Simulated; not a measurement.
# Quasiparticle gap of SnSO (1T monolayer (Janus)), part 2 of 2

How far does one-shot GW move the PBE gap of SnSO (1T monolayer (Janus))?

PBE, then G0W0 on it, plane waves, PAW. Known limits of the many-body steps: not at the basis limit; coarse mesh for a sheet; no spin-orbit coupling.

So far. Step 2 (The PBE band structure): The gap is direct, at Γ.

### Step 3. One-shot GW

G0W0 replaces the xc potential by the self-energy, built once from these orbitals. Only a window of levels is corrected, while the sums run over the empty bands that the input names. This step takes PAW set soft_1 files.

This step: G0W0 on PBE, plane waves, PAW; PAW set soft_1.

input.yaml reads:

```yaml
crystal:
  lattice:
    - [3.4627542036, 0.0, 0.0]
    - [-1.7313771018, 2.9988331074, 0.0]
    - [0.0, 0.0, 28.2]
  atoms:
    - { symbol: Sn, position: [0.0, 0.0, 0.5105366103] }
    - { symbol: O, position: [0.3333333333, 0.6666666667, 0.5439475184] }
    - { symbol: S, position: [0.6666666667, 0.3333333333, 0.4560524816] }
  periodic: [true, true, false]
kpoints:
  mp_grid: { grid: [6, 6, 1] }
hamiltonian:
  xc: pbe
  pseudopotentials: { kind: paw, paw: { folder: soft_1 } }
scf:
  occupations: { method: fixed }
  convergence: { dr2_threshold: 1.0e-10 }
gw:
  n_empty_bands: 567
  ecut_chi: 90.0
  qp_bands: [v2, c2]
  qp_kpoints: band_edges
  screening: { model: contour_deformation }
```

Launch:

```sh
> dft run input.yaml --threads 4 --pin off --max-ram 17510MiB --backend cpu --events-out ev --progress --plain --runs-dir out
```

Numbers of over 12 decimals in the logs are rounded to 6 here.

Output:

```text
[...]
Crystal: 3 atoms, lattice volume = 292.835 Å³
Basis set: ecut = 420 eV, 5741 PW (Γ)
Bands: 17, of which v1, the nominal top of the filled ones, is band 13 counted from 1 (12 counted from 0)
Symmetry: 6 space group operations
[...]
k-points: 7 of 36 (time reversal used)
[...]
SCF iter   1: F=—  HF=-7495.525170 eV  |F-HF|=—  |Δ(HF+E_count)|=         —  Δρ=4.68e-2  dr2=7.50e0  ethr=3.10e-3  ⟨swp⟩=7.6  Hψ=748  notcnv=0  defer=14
[...]
SCF iter  14: F=-7493.581379 eV  HF=-7493.581379 eV  |F-HF|=3.46e-11  |Δ(HF+E_count)|=  2.55e-11  Δρ=5.81e-8  dr2=3.41e-11  ethr=1.00e-12  ⟨swp⟩=1.9  Hψ=290  notcnv=0
SCF 1 converged in 14 iterations: F = -7493.581379 eV  dr2 = 3.41e-11
[...]
NSCF: frozen V_eff on 7 k-points
G₀W₀ screening: q 1/7
[... further progress lines ...]
SCF converged after 14 iterations
Free energy (F): -7493.581379 eV
[...]
Internal energy: -7493.581379 eV  (E = F + TS)
E sigma→0 (E₀):  -7493.581379 eV
Fermi energy:    -6.376686 eV
[...]
--- Band table (eV; the first three rows and the last of 7) ---
  k-point 0: bands = [... 9 lower, -9.0106, -7.9746, -6.3767, -6.3767, -5.5218, -1.7730 (-1.7730°), -0.4259, -0.2252]
  k-point 1: bands = [... 9 lower, -9.2872, -7.8901, -7.6725, -6.5983, -4.6407, -1.5035 (-1.5035°), -0.1905, 0.2080]
  k-point 2: bands = [... 9 lower, -9.8118, -8.8375, -7.6090, -6.9280, -4.1490, -1.8036, 0.1937, 1.2478]
  k-point 6: bands = [... 9 lower, -10.3908, -10.0076, -7.8067, -7.3797, -3.4369, -0.3364, 0.5569, 0.7769]
  ° read free of the cell's end (the report's vacuum.weakly_bound_levels)
--- G₀W₀: contour deformation, 7 samples at zero and on the imaginary axis and 3 off it, 36 q-points, 567 empty bands' worth ---
  eigenvalues of the whole cell's RPA ε∞ on this k-mesh (on a slab, of 1 + 4πα/V) = 1.1336, 2.3106, 2.3106; static W/v taken at q = 0 is 0.616257
  gw.qp_kpoints: band_edges: 5 of 7 stored k-points solved, in 1 pass; an edge of the gap read off the rows below is read off those points alone
    valence top: of the k-points left out ik 4 came nearest to being solved in a further pass, in band 13 (counted from 1, as in the quasiparticle table): it holds the edge there only if its correction is more favourable than any solved in that band by at least 0.537 eV; those differ by 0.327 eV
    conduction bottom: of the k-points left out ik 4 came nearest to being solved in a further pass, in band 14 (counted from 1, as in the quasiparticle table): it holds the edge there only if its correction is more favourable than any solved in that band by at least 1.639 eV; those differ by 0.647 eV
  `?` marks the rows in doubt; gw_qp.tsv's column doubts and the gw_qp event give each row's grounds
    ik  band        ε_KS         Σx   Σc(E_QP)       V_xc       Z   E_QP_lin       E_QP  E_QP is
     0    12     -6.3767   -18.7639     1.5809   -16.2125  0.7139    -7.1110    -7.3471  root ?
     0    13     -6.3767   -18.7639     1.5809   -16.2125  0.7139    -7.1110    -7.3471  root ?
     0    14     -5.5218   -10.6825    -2.8588   -14.1375  0.7532    -4.8755    -4.9256  root
     0    15     -1.7730    -9.3143    -3.8550   -13.8538  0.7560    -0.9957    -1.0885  root ?
     1    12     -7.6725   -22.0566     3.6677   -17.7668  0.6824    -8.3575    -8.2946  root ?
     1    13     -6.5983   -19.0075     1.7092   -16.3295  0.7103    -7.3201    -7.5672  root ?
     1    14     -4.6407   -11.9708    -2.7875   -15.7950  0.7389    -3.8013    -3.6041  root ?
     1    15     -1.5035    -8.6186    -3.6705   -13.3284  0.7522    -0.7161    -0.4643  root ?
     2    12     -7.6090   -22.0945     3.7850   -17.6713  0.6832    -8.3159    -8.2472  root ?
     2    13     -6.9280   -19.5189     1.9547   -16.6022  0.7043    -7.6366    -7.8899  root ?
     2    14     -4.1490   -12.4593    -3.1238   -16.7080  0.7331    -3.1781    -3.0241  root ?
     2    15     -1.8036    -8.0035    -3.8856   -12.5500  0.7495    -1.0653    -1.1426  root ?
     3    12     -7.5468   -21.0796     3.3448   -17.0755  0.6868    -8.2843    -8.2060  root ?
     3    13     -7.0594   -19.7348     2.0569   -16.7183  0.7020    -7.7650    -8.0190  root ?
     3    14     -4.5361   -12.0423    -2.9565   -16.0980  0.7402    -3.6071    -3.4369  root ?
     3    15     -1.4572    -7.8751    -3.9977   -12.5366  0.7558    -0.7116    -0.7934  root ?
     6    12     -7.8067   -22.7927     4.2488   -17.9133  0.6728    -8.5049    -8.4373  root ?
     6    13     -7.3797   -19.9936     2.5956   -16.7550  0.6965    -8.0940    -8.0227  root ?
     6    14     -3.4369   -13.2659    -3.4326   -17.9420  0.7155    -2.3074    -2.1934  root ?
     6    15     -0.3364    -8.6525    -3.8360   -13.5906  0.7528     0.5553     0.7657  root ?
```

It took 6.6 min on 4 threads of Arm Neoverse V1, shared host; peak memory 5.7 GiB; 26 min of CPU time.

Numbers from this step:

| Quantity | Value |
| --- | --- |
| bands summed | 580 |
| plane waves in the screening matrix | 589 |
| q-points in the mesh | 36 |
| G0W0 gap on the mesh | 2.422 eV |
| k of the valence top | 0, 0, 0 |
| k of the conduction bottom | 0, 0, 0 |
| starting gap on the mesh | 0.8549 eV |
| Z at the valence top | 0.7139 |
| Z at the conduction bottom | 0.7532 |
| least direct G0W0 gap on the computed points | 2.422 eV |

The gap on the mesh goes from 0.85 eV to 2.42 eV, a correction of +1.57 eV. The program marks an edge row as in doubt. Between the two edge states, bare exchange in place of the xc potential would open the gap by 6.01 eV, and correlation takes back 4.44 eV.

Limits: finite bands, cutoff and mesh; coarse mesh for a sheet; no spin-orbit coupling. v1 is the top filled band, c1 the lowest empty one. The levels before and after the correction (eV, zero at the valence-band top of each column):

```
           conduction bottom  valence top
Kohn-Sham               0.85         0.00
     G0W0               2.42         0.00
```

```
             level  occupation  energy (eV)
Kohn-Sham  Γ v2-v1           2        0.000
Kohn-Sham     Γ c1           0        0.855
Kohn-Sham     Γ c2           0        4.604
     G0W0  Γ v2-v1           2        0.000
     G0W0     Γ c1           0        2.422
     G0W0     Γ c2           0        6.259
```

How the two edges are built up, in eV (the quasiparticle level is the starting level plus Σx plus Σc less Vxc):

```
 run               edge  start      Σx     Σc     Vxc     Z     QP
G0W0        valence top  -6.38  -18.76   1.58  -16.21  0.71  -7.35
G0W0  conduction bottom  -5.52  -10.68  -2.86  -14.14  0.75  -4.93
```

### Step 4. What spin-orbit coupling does to the gap

Spin-orbit coupling can split or shift the edges; a non-collinear run measures by how much.

This step: DFT, PBE with spin-orbit coupling, plane waves, PAW; PAW set soft_1.

input.yaml reads:

```yaml
crystal:
  lattice:
    - [3.4627542036, 0.0, 0.0]
    - [-1.7313771018, 2.9988331074, 0.0]
    - [0.0, 0.0, 28.2]
  atoms:
    - { symbol: Sn, position: [0.0, 0.0, 0.5105366103] }
    - { symbol: O, position: [0.3333333333, 0.6666666667, 0.5439475184] }
    - { symbol: S, position: [0.6666666667, 0.3333333333, 0.4560524816] }
  periodic: [true, true, false]
kpoints:
  mp_grid: { grid: [9, 9, 1] }
  band_path:
    path:
      - [0, 0, 0]
      - [0.5, 0, 0]
      - [0.3333333333333, 0.3333333333333, 0]
      - [0, 0, 0]
    npoints: 10
hamiltonian:
  xc: pbe
  pseudopotentials: { kind: paw_fr, paw: { folder: soft_1 } }
scf:
  occupations: { method: fermi_dirac, width: 0.02 }
  n_extra_bands: 10
magnetization:
  noncollinear: true
  spin_orbit: true
output:
  eigenvalues: true
```

Output:

```text
[...]
non-collinear run that drives no moment, with spin-orbit: no starting moment large enough to seed its density (crystal.atoms[].spin), no starting occupations that ask for one, no magnetisation constraint and no magnetic field, so the semilocal B_xc is pinned to zero
Crystal: 3 atoms, lattice volume = 292.835 Å³
Basis set: ecut = 420 eV, 5741 PW (Γ)
Bands: 36, of which v1, the nominal top of the filled ones, is band 26 counted from 1 (25 counted from 0)
Symmetry: 6 space group operations + 6 with time reversal
[...]
k-points: 12 of 81 (time reversal used)
Projection manifold: j_resolved (fully-relativistic pseudo-atomic orbitals)
[...]
SCF iter   1: F=—  HF=-7497.660064 eV  |F-HF|=—  |Δ(HF+E_count)|=         —  Δρ=4.67e-2  dr2=7.48e0  dr2_m=0.00e0 (ungated)  ethr=3.10e-3  |M|=0.00e0 ∫|m|=0.00e0 μB  |m|>n=0.0e0 m-floor=0.0e0 τ_xc=0.0e0  β_m=0.30  ⟨swp⟩=17.6  Hψ=4264  notcnv=0
[...]
SCF iter  10: F=-7495.724900 eV  HF=-7495.724900 eV  |F-HF|=4.50e-9  |Δ(HF+E_count)|=   1.00e-7  Δρ=2.59e-6  dr2=1.30e-8  dr2_m=0.00e0 (ungated)  ethr=3.85e-10  |M|=0.00e0 ∫|m|=0.00e0 μB  |m|>n=0.0e0 m-floor=0.0e0 τ_xc=0.0e0  ⟨swp⟩=20.4  Hψ=2694  notcnv=0
SCF 1 converged in 10 iterations: F = -7495.724900 eV  dr2 = 1.30e-8
[...]
SCF converged after 10 iterations
Magnetization: |M| = 0.0000 μB,  M = (+0.0000, +0.0000, +0.0000) μB
Absolute magnetization: 0.0000 μB (∫|m|)
  site 0: m = (+0.0000, +0.0000, +0.0000) μB, |m| = 0.0000 μB  (R = 0.91 Å)
  site 1: m = (+0.0000, +0.0000, +0.0000) μB, |m| = 0.0000 μB  (R = 0.91 Å)
  site 2: m = (+0.0000, +0.0000, +0.0000) μB, |m| = 0.0000 μB  (R = 1.04 Å)
Free energy (F): -7495.724900 eV
[...]
Internal energy: -7495.724900 eV  (E = F + TS)
E sigma→0 (E₀):  -7495.724900 eV
Fermi energy:    -5.932117 eV
[...]
--- Band table (eV; the first three rows and the last of 12) ---
  k-point 0: bands = [... 22 lower, -6.4333, -6.4333, -6.3424, -6.3424, -5.5221, -5.5221, -1.8054 (-1.8054°), -1.8054 (-1.8054°), ... 6 higher]
  k-point 1: bands = [... 22 lower, -7.1583, -7.1293, -6.4957, -6.4937, -5.0795, -5.0307, -1.5086 (-1.5086°), -1.3358 (-1.3358°), ... 6 higher]
  k-point 2: bands = [... 22 lower, -7.7085, -7.7041, -6.7274, -6.7249, -4.2887, -4.2641, -1.9047, -1.6788, ... 6 higher]
  k-point 11: bands = [... 22 lower, -7.8211, -7.7999, -7.3847, -7.3839, -3.4403, -3.4327, -0.5211, -0.2163, ... 6 higher]
  ° read free of the cell's end (the report's vacuum.weakly_bound_levels)
```

Run time: 26 s. Hardware: 4 threads; peak memory 1.1 GiB.

This step gave:

| Item | Value |
| --- | --- |
| filled bands | 26 |
| gap | 0.8204 eV |
| valence top at | Γ |
| conduction bottom at | Γ |
| least direct gap | 0.8204 eV |
| cell height | 28.20 Å |
| thickness between outer atoms | 2.479 Å |
| ionisation potential (top face) | 6.400 eV |
| electron affinity (top face) | 5.579 eV |

The gap stands −0.03 eV against PBE.

With spin-orbit coupling the PBE gap goes from 0.855 eV to 0.820 eV, a change of −0.035 eV, read at the same corners and edge points and on the mesh. Added to the G0W0 gap, 2.422 eV, it gives 2.387 eV.

### Step 5. Results

```
PBE gap                    : 0.85 eV, direct
G0W0 gap on the mesh       : 2.42 eV, from k = Γ to k = Γ
with the spin-orbit change : 2.39 eV
GW settings                : 6×6×1 mesh, 567 empty bands, screening to 90 eV, PAW set soft_1 files
known limits               : not at the basis limit; coarse mesh for a sheet
```

In words: G0W0 changes the gap by +1.57 eV, from 0.85 eV to 2.42 eV on the mesh: the valence edge shifts by −0.97 eV and the conduction edge by +0.60 eV on the run's own scale; in a sheet such absolute shifts are far from their band limit. Z is 0.71 and 0.75 at the edges, as usual for well-defined quasiparticles. The GW step took 6.6 min, about 94 times the 4.2 s of the PBE step. Bands and cutoff are finite, so the gap is not at the basis limit. The miss can reach some tenths of an eV and take either sign; the mesh is an error of its own. The mesh in the plane is coarse for a sheet; gap and any exciton binding can still move on denser ones. The program marks a band-edge row as in doubt, so the gap is less sure than its digits.

[Paths, hosts, dates, memory and timing lines, banners, echoed tables and standing remarks are left out of the program output.]

[Logs are printed without paths, hosts, clocks, repeated set-up lines and the standing remarks that a program may print on its own settings, such as how far it seeks lower states.]

[Runs of the session that timed out or met a known fault of the program may be left out.]

[Cells called generated may have been cut or substituted from an entry of the Crystallography Open Database or the Materials Project.]

[Hosts, paths, dates, database ids (printed as entryN), source tags and the programs' standing remarks are cut or masked in the printed files.]
